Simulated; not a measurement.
## Sr on Ta(100): change of the work function

Wanted: Δφ(θ) for Sr/Ta(100), starting from the bridge site.

Method: plane-wave DFT, PBE, built-in PAW, in the first sound run; inputs show where later runs differ.

## (1) The starting structure

The cell holds 5 atoms: 5 Ta. Cell: a = 3.310 Å, b = 3.310 Å, c = 24.620 Å, α = 90.0°, β = 90.0°, γ = 90.0°. Vacuum lies along c.

## (2) The clean slab

The bare slab comes first, as the zero from which every change is counted. The two lowest layers are held at bulk places and the upper ones relax. The dipole correction removes the false field that a one-sided slab makes across the periodic vacuum, so each face gets a flat vacuum level of its own.

File input.yaml:

```yaml
crystal:
  lattice:
    - [3.31, 0.0, 0.0]
    - [0.0, 3.31, 0.0]
    - [0.0, 0.0, 24.62]
  atoms:
    - { symbol: Ta, position: [0.0, 0.0, 0.3655564582] }
    - { symbol: Ta, position: [0.5, 0.5, 0.4327782291] }
    - { symbol: Ta, position: [0.0, 0.0, 0.5] }
    - { symbol: Ta, position: [0.5, 0.5, 0.5672217709] }
    - { symbol: Ta, position: [0.0, 0.0, 0.6344435418] }
kpoints:
  mp_grid: { grid: [9, 9, 1] }
hamiltonian:
  xc: pbe
scf:
  occupations: { method: fermi_dirac, width: 0.1 }
  convergence: { dr2_threshold: 1.0e-08 }
efield:
  axis: 3
  dipole_correction: true
  ramp_position: 0.97
  ramp_width: 0.06
relax:
  f_tol: 0.02
  max_steps: 60
  constraints: [{ sites: [0, 1] }]
output:
  write_potential: true
  write_density: true
  volumetric_format: npy
```

Command:

```console
$ dft run input.yaml --threads 4 --pin off --max-ram 12288MiB --backend cpu --events-out ev --progress --plain --runs-dir out
```

Numbers of over 12 decimals in the logs are rounded to 6 here.

Log:

```text
Engine: dft, aarch64-unknown-linux-gnu
Pseudopotentials: kind: paw
Pseudopotential: Ta, paw, valence charge 13, recommended cutoff 420 eV (normal), Ta.paw
Functional definition: PBE
  parameter kappa = 0.804
  parameter beta = 0.066725
  exchange = pbe_x(kappa = kappa, mu = beta*pi^2/3)
  correlation = pbe_c(beta = beta)
Crystal: 5 atoms, lattice volume = 269.739 Å³
Basis set: ecut = 420 eV, 5323 PW (Γ), exchange–correlation on 48×48×360 points (8 copies of the dense FFT grid, shifted against one another)
Bands: 39, of which v1, the nominal top of the filled ones, is band 33 counted from 1 (32 counted from 0)
Symmetry: 8 space group operations
k-points: 15 of 81
Non-local potential: Ta, projectors of the file, l = 0: 3, l = 1: 2, l = 2: 2, l = 3: 1
PAW form: soft (Blöchl's): semilocal exchange-correlation on the pseudo side does not see the compensation charge
PAW one-centre angular grid: Ta, 590 points (default); XC on 64 Gauss nodes
Initial density: superposition of atomic densities (neutral atoms: chi_scale 0, normalization atom), corrected by the library's trained network
Initial wavefunctions: pseudopotential atomic-orbital guess
Functional: x = pbe(κ = 0.804, μ = 0.219515), c = pbe(β = 0.066725)
SCF iter   1: F=—  HF=-49657.671413 eV  |F-HF|=—  |Δ(HF+E_count)|=         —  Δρ=7.64e-3  dr2=2.10e0  ethr=1.77e-3  p=-0.000 e·Å  D=-5.18e-14 V/Å  ΔV_dip=0.00 eV  dr2_dipole=9.21e-8  V_vac-E_F(+/−)=4.07/4.07 eV  ⟨swp⟩=8.3  Hψ=2783  notcnv=0
efield: sawtooth ramp at fractional position 0.9700 (set: `efield.ramp_position`, or a place that a band, a saddle search or an elastic batch's reference lends), width 0.0600; the density the first Hamiltonian is built on has a dipole p = -0.000 e·Å; the dipole correction subtracts the counter field D = -5.18e-14 V/Å, which shifts the + side's vacuum level by +0.00 eV against the − side's; the planar-averaged density in the ramp window peaks in size at 2.5e-5 e/Å³
preconditioner: auto → LDOS  [metal: Δε(μ)=0.050 eV  Ē_g=3.326 eV  σ=0.100 eV  W_gap=0.12  n_scr=44 (ndim 8)  ℏωp=11.3 eV  f_vac=0.563  D(μ)=5.05/eV (n_scr^D=14)  β→1.0]
SCF iter   2: F=—  HF=-49657.604776 eV  |F-HF|=—  |Δ(HF+E_count)|=   6.66e-2  Δρ=4.13e-3  dr2=6.09e-1  ethr=1.77e-3  p=-0.000 e·Å  D=-1.68e-5 V/Å  ΔV_dip=0.00 eV  dr2_dipole=2.66e-8  V_vac-E_F(+/−)=3.87/3.87 eV  ⟨swp⟩=3.2  Hψ=844  notcnv=0
SCF iter   3: F=—  HF=-49657.585835 eV  |F-HF|=—  |Δ(HF+E_count)|=   1.89e-2  Δρ=6.42e-4  dr2=3.06e-3  ethr=9.36e-4  p=-0.000 e·Å  D=-5.33e-6 V/Å  ΔV_dip=0.00 eV  dr2_dipole=1.01e-9  V_vac-E_F(+/−)=3.94/3.94 eV  ⟨swp⟩=1.8  Hψ=629  notcnv=0
SCF iter   4: F=—  HF=-49657.586913 eV  |F-HF|=—  |Δ(HF+E_count)|=   1.08e-3  Δρ=2.50e-4  dr2=4.88e-4  ethr=4.71e-6  p=-0.000 e·Å  D=-1.10e-6 V/Å  ΔV_dip=0.00 eV  dr2_dipole=1.71e-10  V_vac-E_F(+/−)=3.94/3.94 eV  ⟨swp⟩=2.7  Hψ=830  notcnv=0
SCF iter   5: F=—  HF=-49657.586953 eV  |F-HF|=—  |Δ(HF+E_count)|=   4.02e-5  Δρ=7.03e-5  dr2=3.83e-5  ethr=7.50e-7  p=-0.000 e·Å  D=-4.85e-7 V/Å  ΔV_dip=0.00 eV  dr2_dipole=1.39e-10  V_vac-E_F(+/−)=3.95/3.95 eV  ⟨swp⟩=2.0  Hψ=792  notcnv=0
SCF iter   6: F=—  HF=-49657.586956 eV  |F-HF|=—  |Δ(HF+E_count)|=   3.23e-6  Δρ=1.81e-5  dr2=8.55e-6  ethr=5.90e-8  p=-0.000 e·Å  D=-1.54e-7 V/Å  ΔV_dip=0.00 eV  dr2_dipole=1.05e-11  V_vac-E_F(+/−)=3.95/3.95 eV  ⟨swp⟩=2.3  Hψ=888  notcnv=0
SCF iter   7: F=—  HF=-49657.587032 eV  |F-HF|=—  |Δ(HF+E_count)|=   7.61e-5  Δρ=6.55e-6  dr2=3.30e-7  ethr=1.32e-8  p=-0.000 e·Å  D=-4.20e-8 V/Å  ΔV_dip=0.00 eV  dr2_dipole=8.71e-13  V_vac-E_F(+/−)=3.95/3.95 eV  ⟨swp⟩=2.0  Hψ=742  notcnv=0
SCF iter   8: F=—  HF=-49657.587032 eV  |F-HF|=—  |Δ(HF+E_count)|=   6.90e-8  Δρ=1.81e-6  dr2=2.42e-8  ethr=5.08e-10  p=-0.000 e·Å  D=-1.09e-8 V/Å  ΔV_dip=0.00 eV  dr2_dipole=3.11e-13  V_vac-E_F(+/−)=3.95/3.95 eV  ⟨swp⟩=2.6  Hψ=1154  notcnv=0
SCF iter   9: F=-49657.587032 eV  HF=-49657.587032 eV  |F-HF|=6.98e-10  |Δ(HF+E_count)|=   2.45e-8  Δρ=5.88e-7  dr2=2.21e-9  ethr=1.54e-11  p=-0.000 e·Å  D=-1.16e-8 V/Å  ΔV_dip=0.00 eV  dr2_dipole=4.86e-14  V_vac-E_F(+/−)=3.95/3.95 eV  ⟨swp⟩=10.7  Hψ=4348  notcnv=0
SCF 1 converged in 9 iterations: F = -49657.587032 eV  dr2 = 2.21e-9
  greatest PAW one-centre occupation: 0.999 electrons in one spin orbital (limit 2), on the Ta atom at site 3 (counted from 0), in its partial waves of l = 0
relax step   1: F+E_penalty+E_count = -49657.58703238 eV  Δ(F+E_penalty+E_count) = +0.000e0 eV  max|allowed force component| = 1.426e0 eV/Å  Δτ_max = 0.0000 Å  (9 SCF iters, accepted)
Initial density: handed on by an earlier stage of this run
Initial wavefunctions: those handed on with the density
SCF iter   1: F=—  HF=-49657.969408 eV  |F-HF|=—  |Δ(HF+E_count)|=         —  Δρ=1.66e-2  dr2=7.26e0  ethr=3.10e-3  p=-0.000 e·Å  D=-6.73e-7 V/Å  ΔV_dip=0.00 eV  dr2_dipole=1.39e0  V_vac-E_F(+/−)=4.06/4.06 eV  ⟨swp⟩=7.3  Hψ=1811  notcnv=0
efield: sawtooth ramp at fractional position 0.9700 (set: `efield.ramp_position`, or a place that a band, a saddle search or an elastic batch's reference lends), width 0.0600; the density the first Hamiltonian is built on has a dipole p = -0.000 e·Å; the dipole correction subtracts the counter field D = -6.73e-7 V/Å, which shifts the + side's vacuum level by +0.00 eV against the − side's; the planar-averaged density in the ramp window peaks in size at 3.4e-6 e/Å³
preconditioner: auto → LDOS  [metal: Δε(μ)=0.063 eV  Ē_g=3.414 eV  σ=0.100 eV  W_gap=0.16  n_scr=44 (ndim 8)  ℏωp=11.3 eV  f_vac=0.572  D(μ)=4.70/eV (n_scr^D=12)  β→1.0]
SCF iter   2: F=—  HF=-49657.660138 eV  |F-HF|=—  |Δ(HF+E_count)|=   3.09e-1  Δρ=7.77e-3  dr2=7.41e-1  ethr=3.10e-3  p=0.013 e·Å  D=8.74e-3 V/Å  ΔV_dip=-0.22 eV  dr2_dipole=1.10e-4  V_vac-E_F(+/−)=3.78/4.00 eV  ⟨swp⟩=3.3  Hψ=1042  notcnv=0
SCF iter   3: F=—  HF=-49657.607465 eV  |F-HF|=—  |Δ(HF+E_count)|=   5.27e-2  Δρ=2.60e-3  dr2=1.10e-1  ethr=1.14e-3  p=0.011 e·Å  D=7.59e-3 V/Å  ΔV_dip=-0.19 eV  dr2_dipole=3.04e-3  V_vac-E_F(+/−)=3.79/3.98 eV  ⟨swp⟩=3.0  Hψ=897  notcnv=0
SCF iter   4: F=—  HF=-49657.597517 eV  |F-HF|=—  |Δ(HF+E_count)|=   9.95e-3  Δρ=3.79e-4  dr2=1.59e-3  ethr=1.70e-4  p=0.014 e·Å  D=9.51e-3 V/Å  ΔV_dip=-0.23 eV  dr2_dipole=2.98e-5  V_vac-E_F(+/−)=3.74/3.97 eV  ⟨swp⟩=2.0  Hψ=761  notcnv=0
SCF iter   5: F=—  HF=-49657.597011 eV  |F-HF|=—  |Δ(HF+E_count)|=   5.06e-4  Δρ=1.95e-4  dr2=5.33e-4  ethr=2.45e-6  p=0.017 e·Å  D=1.12e-2 V/Å  ΔV_dip=-0.28 eV  dr2_dipole=2.74e-5  V_vac-E_F(+/−)=3.70/3.97 eV  ⟨swp⟩=3.0  Hψ=973  notcnv=0
[...]
SCF iter   5: F=—  HF=-49657.738046 eV  |F-HF|=—  |Δ(HF+E_count)|=   1.92e-4  Δρ=1.23e-4  dr2=1.31e-4  ethr=1.22e-6  p=0.014 e·Å  D=9.22e-3 V/Å  ΔV_dip=-0.23 eV  dr2_dipole=1.13e-7  V_vac-E_F(+/−)=3.74/3.96 eV  ⟨swp⟩=2.6  Hψ=904  notcnv=0
SCF iter   6: F=—  HF=-49657.738040 eV  |F-HF|=—  |Δ(HF+E_count)|=   5.18e-6  Δρ=4.30e-5  dr2=2.29e-5  ethr=2.02e-7  p=0.012 e·Å  D=8.30e-3 V/Å  ΔV_dip=-0.20 eV  dr2_dipole=9.12e-6  V_vac-E_F(+/−)=3.76/3.96 eV  ⟨swp⟩=2.1  Hψ=788  notcnv=0
SCF iter   7: F=—  HF=-49657.738043 eV  |F-HF|=—  |Δ(HF+E_count)|=   2.41e-6  Δρ=1.02e-5  dr2=1.64e-6  ethr=3.52e-8  p=0.012 e·Å  D=7.97e-3 V/Å  ΔV_dip=-0.20 eV  dr2_dipole=2.97e-8  V_vac-E_F(+/−)=3.76/3.96 eV  ⟨swp⟩=2.1  Hψ=794  notcnv=0
SCF iter   8: F=—  HF=-49657.738115 eV  |F-HF|=—  |Δ(HF+E_count)|=   7.17e-5  Δρ=3.59e-6  dr2=1.22e-7  ethr=2.53e-9  p=0.012 e·Å  D=7.87e-3 V/Å  ΔV_dip=-0.19 eV  dr2_dipole=1.10e-9  V_vac-E_F(+/−)=3.77/3.96 eV  ⟨swp⟩=2.1  Hψ=813  notcnv=0
SCF iter   9: F=—  HF=-49657.738115 eV  |F-HF|=—  |Δ(HF+E_count)|=   2.45e-8  Δρ=1.36e-6  dr2=1.72e-8  ethr=1.54e-11  p=0.012 e·Å  D=7.85e-3 V/Å  ΔV_dip=-0.19 eV  dr2_dipole=5.00e-10  V_vac-E_F(+/−)=3.77/3.96 eV  ⟨swp⟩=11.7  Hψ=4717  notcnv=0
SCF iter  10: F=-49657.738115 eV  HF=-49657.738115 eV  |F-HF|=3.64e-10  |Δ(HF+E_count)|=   1.01e-8  Δρ=3.33e-7  dr2=1.53e-9  ethr=1.54e-11  p=0.012 e·Å  D=7.84e-3 V/Å  ΔV_dip=-0.19 eV  dr2_dipole=5.18e-16  V_vac-E_F(+/−)=3.77/3.96 eV  ⟨swp⟩=10.3  Hψ=4110  notcnv=0
SCF 3 converged in 10 iterations: F = -49657.738115 eV  dr2 = 1.53e-9
relax step   3: F+E_penalty+E_count = -49657.73811456 eV  Δ(F+E_penalty+E_count) = -1.410e-1 eV  max|allowed force component| = 1.827e-1 eV/Å  Δτ_max = 0.1675 Å  (10 SCF iters, accepted)
[...]
relax step   4: F+E_penalty+E_count = -49657.74034034 eV  Δ(F+E_penalty+E_count) = -2.226e-3 eV  max|allowed force component| = 6.699e-2 eV/Å  Δτ_max = 0.0495 Å  (9 SCF iters, accepted)
SCF iter   1: F=—  HF=-49657.742128 eV  |F-HF|=—  |Δ(HF+E_count)|=         —  Δρ=1.17e-3  dr2=3.16e-2  ethr=6.95e-4  p=0.012 e·Å  D=7.86e-3 V/Å  ΔV_dip=-0.19 eV  dr2_dipole=4.08e-3  V_vac-E_F(+/−)=3.77/3.97 eV  ⟨swp⟩=2.1  Hψ=896  notcnv=0
efield: sawtooth ramp at fractional position 0.9700 (set: `efield.ramp_position`, or a place that a band, a saddle search or an elastic batch's reference lends), width 0.0600; the density the first Hamiltonian is built on has a dipole p = 0.012 e·Å; the dipole correction subtracts the counter field D = 7.86e-3 V/Å, which shifts the + side's vacuum level by -0.19 eV against the − side's; the planar-averaged density in the ramp window peaks in size at 2.9e-6 e/Å³
preconditioner: auto → LDOS  [metal: Δε(μ)=0.024 eV  Ē_g=3.350 eV  σ=0.100 eV  W_gap=0.06  n_scr=44 (ndim 8)  ℏωp=11.3 eV  f_vac=0.570  D(μ)=4.85/eV (n_scr^D=14)  β→1.0]
SCF iter   2: F=—  HF=-49657.741661 eV  |F-HF|=—  |Δ(HF+E_count)|=   4.67e-4  Δρ=6.99e-4  dr2=1.37e-2  ethr=4.86e-5  p=0.014 e·Å  D=9.19e-3 V/Å  ΔV_dip=-0.23 eV  dr2_dipole=1.36e-3  V_vac-E_F(+/−)=3.74/3.96 eV  ⟨swp⟩=1.7  Hψ=746  notcnv=0
SCF iter   3: F=—  HF=-49657.741048 eV  |F-HF|=—  |Δ(HF+E_count)|=   6.13e-4  Δρ=1.62e-4  dr2=4.35e-4  ethr=2.10e-5  p=0.012 e·Å  D=8.31e-3 V/Å  ΔV_dip=-0.20 eV  dr2_dipole=5.53e-5  V_vac-E_F(+/−)=3.76/3.96 eV  ⟨swp⟩=2.0  Hψ=660  notcnv=0
SCF iter   4: F=—  HF=-49657.741003 eV  |F-HF|=—  |Δ(HF+E_count)|=   4.51e-5  Δρ=3.98e-5  dr2=2.26e-5  ethr=6.69e-7  p=0.012 e·Å  D=8.25e-3 V/Å  ΔV_dip=-0.20 eV  dr2_dipole=4.36e-6  V_vac-E_F(+/−)=3.76/3.96 eV  ⟨swp⟩=2.3  Hψ=823  notcnv=0
SCF iter   5: F=—  HF=-49657.741001 eV  |F-HF|=—  |Δ(HF+E_count)|=   1.83e-6  Δρ=9.82e-6  dr2=1.27e-6  ethr=3.47e-8  p=0.012 e·Å  D=8.18e-3 V/Å  ΔV_dip=-0.20 eV  dr2_dipole=7.05e-8  V_vac-E_F(+/−)=3.76/3.96 eV  ⟨swp⟩=2.6  Hψ=893  notcnv=0
SCF iter   6: F=—  HF=-49657.741073 eV  |F-HF|=—  |Δ(HF+E_count)|=   7.18e-5  Δρ=2.82e-6  dr2=1.17e-7  ethr=1.96e-9  p=0.012 e·Å  D=8.14e-3 V/Å  ΔV_dip=-0.20 eV  dr2_dipole=5.48e-8  V_vac-E_F(+/−)=3.76/3.96 eV  ⟨swp⟩=2.3  Hψ=877  notcnv=0
SCF iter   7: F=-49657.741073 eV  HF=-49657.741073 eV  |F-HF|=8.08e-10  |Δ(HF+E_count)|=   1.92e-8  Δρ=8.41e-7  dr2=7.64e-9  ethr=1.54e-11  p=0.012 e·Å  D=8.11e-3 V/Å  ΔV_dip=-0.20 eV  dr2_dipole=1.77e-9  V_vac-E_F(+/−)=3.76/3.96 eV  ⟨swp⟩=9.9  Hψ=4702  notcnv=0
SCF 5 converged in 7 iterations: F = -49657.741073 eV  dr2 = 7.64e-9
relax step   5: F+E_penalty+E_count = -49657.74107288 eV  Δ(F+E_penalty+E_count) = -7.325e-4 eV  max|allowed force component| = 8.225e-3 eV/Å  Δτ_max = 0.0188 Å  (7 SCF iters, accepted)
NSCF: frozen V_eff on 15 k-points
the band table was solved once a step of the walk had ended and its energy, with any forces and stress, was formed, with the checks that follow a solve (2707 applications of the Hamiltonian). They found nothing against the state; the energy, forces and stress were not computed again (output.eigenvalues in the input reference)
WARN: The output density's exchange-correlation potential varies sharply where the density is thin. Do not read a vacuum level from v_tot or v_xc, or from such a field of the output density. On a cell that repeats whose density bears no net charge and no dipole along the vacuum's axis use v_es (v_loc + v_h of the components); under efield.dipole_correction with no amplitude use v_es + v_field, which holds any externa [...]
SCF converged after 7 iterations
Free energy (F): -49657.741073 eV
Harris-Foulkes:  -49657.741073 eV  (|F-HF|=8.08e-10)
Internal energy: -49657.577417 eV  (E = F + TS)
E sigma→0 (E₀):  -49657.659245 eV
Entropy (-TS):   -0.163656 eV (-32.731 meV/atom)
Fermi energy:    3.905146 eV
Dipole field:    D = 0.008065 V/Å  (p = 0.012023 e·Å, saw-weighted, corrected)
Work function:   Φ+ = 3.7655 eV   Φ− = 3.9640 eV
Levels:          The Fermi level and band energies are counted from a zero that moves with the ramp; work functions are not
--- Per-component energies (eV) ---
  E_band       = -1498.162830
  E_kinetic    = 1819.863859
  E_local      = -67324.335960  (includes V_loc(G=0)·N_el)
  E_nonlocal   = 73.941549
  E_hartree    = 32753.870003
  E_xc         = -1086.490539
  E_vxc        = -1012.432374  (∫ρ·V_xc dr)
  E_paw        = -41981.997804  (= ΣΔE_a)
  E_vpaw       = -562.968548  (= ΣTr[D̂ρ^β])
  E_aug_tail   = 0.000731  (compensation charges beyond the density's cutoff)
  E_efield     = 0.000048  (sawtooth field / dipole correction)
  E_vefield    = 0.011016  (∫n·V_field dr)
  E_ewald      = 26087.570698
  E_smearing   = -0.163656  (= −TS)
  E_closure    = -0.000000  (closes the sum)
  Σ components = -49657.741073   (vs F -49657.741073, Δ=0.00e0)
--- Forces (eV/Å), atoms counted from 1 ---
  atom   1  Ta    -0.00000000     0.00000000     1.36611330
  atom   2  Ta    -0.00000000     0.00000000    -1.35868020
  atom   3  Ta     0.00000000     0.00000000    -0.00822450
  atom   4  Ta     0.00000000     0.00000000     0.00800338
  atom   5  Ta    -0.00000000     0.00000000    -0.00717347
  max |Σ_I F_I| component: 3.85e-5 eV/Å
--- Band table (eV; the first three rows and the last of 15) ---
  k-point 0: bands = [... 29 lower, 3.9340, 4.3483, 4.3483, 4.4522, 4.5664, 4.5664, 4.9817, 5.0054, ... 2 higher]
  k-point 1: bands = [... 29 lower, 3.8567, 3.8605, 4.0692, 4.1996, 4.5480, 4.6220, 4.7002, 4.9466, ... 2 higher]
  k-point 2: bands = [... 29 lower, 3.2498, 3.4344, 3.6731, 4.0826, 4.2626, 4.3790, 4.9961, 5.3365, ... 2 higher]
  k-point 14: bands = [... 29 lower, 2.6925, 2.7147, 3.5400, 3.7094, 5.5045, 5.6313, 5.8565, 5.8573, ... 2 higher]
--- Relaxed structure (5 steps of the walk, 5 accepted, 0 SCFs on fresh bases) ---
  F+E_penalty+E_count = -49657.74107288 eV   max|allowed force component| = 8.225e-3 eV/Å
  atoms:
    - { symbol: Ta, position: [0.0, 0.0, 0.3655564582] }
    - { symbol: Ta, position: [0.5, 0.5, 0.4327782291] }
    - { symbol: Ta, position: [0, 0.0, 0.500535] }
    - { symbol: Ta, position: [0.5, 0.5, 0.569149] }
    - { symbol: Ta, position: [0, 0.0, 0.627752] }
```

It took 19 s on 4 threads of Arm Neoverse V1, shared host; peak memory 0.6 GiB; 74 s of CPU time.

The steps of the relaxation:

```csv
step,energy less that of the first step (eV),largest force component (eV/Å)
1,0.0000,1.4257
2,-0.0100,1.9585
3,-0.1511,0.1827
4,-0.1533,0.0670
5,-0.1540,0.0082
```

The run keeps the 8 symmetry operations that it works with, so distortions that break them were not tested.

The atoms that moved most (Å):

```csv
atom,dx,dy,dz,length
Ta5,0.000,0.000,-0.165,0.165
Ta4,0.000,0.000,0.047,0.047
Ta3,0.000,0.000,0.013,0.013
```

The relaxed structure:

```cif
data_structure
_symmetry_space_group_name_H-M 'P 1'
_symmetry_Int_Tables_number 1
_cell_length_a 3.3100
_cell_length_b 3.3100
_cell_length_c 24.6200
_cell_angle_alpha 90.000
_cell_angle_beta 90.000
_cell_angle_gamma 90.000
_cell_volume 269.74
loop_
_atom_site_label
_atom_site_type_symbol
_atom_site_fract_x
_atom_site_fract_y
_atom_site_fract_z
_atom_site_occupancy
Ta1 Ta 0.00000 0.00000 0.36556 1
Ta2 Ta 0.50000 0.50000 0.43278 1
Ta3 Ta 0.00000 0.00000 0.50053 1
Ta4 Ta 0.50000 0.50000 0.56915 1
Ta5 Ta 0.00000 0.00000 0.62775 1
```

This step gave:

```yaml
energy_at_zero_smearing: -49657.6592 eV
work_function_upper_face: 3.765 eV
work_function_lower_face: 3.964 eV
dipole_along_the_normal: 0.01202 e·Å
step_between_the_vacuum_levels: -0.1986 eV
```

Running mean over 1.655 Å of the planar mean; the ramp of the sawtooth is left out. Electron's electrostatic potential energy less the Fermi level against z:

```csv
z (Å),electron's electrostatic potential energy less the Fermi level (eV)
4,3.96
5,3.95
6,3.84
7,2.98
8,-2.61
9,-9.78
10,-10.2
11,-10.0
12,-10.1
13,-9.83
14,-10.7
15,-11.9
16,-6.91
17,1.42
18,3.48
19,3.73
20,3.76
21,3.76
```

The relaxation took 5 steps and lowered the energy by 0.15 eV; the largest force on the free atoms ends at 0.0082 eV/Å.

The work function of the upper face is 3.77 eV.

(Part 1 of 4 ends here.)

[Logs are printed without paths, hosts, clocks, repeated set-up lines and the standing remarks that a program may print on its own settings, such as how far it seeks lower states.]

[Hosts, paths, dates, database ids (printed as entryN), source tags and the programs' standing remarks are cut or masked in the printed files.]

[Maps of the electrostatic potential energy from the program leave out the sawtooth potential of an applied field or a dipole correction, so their vacuum need not be flat; planar profiles and work functions include it.]
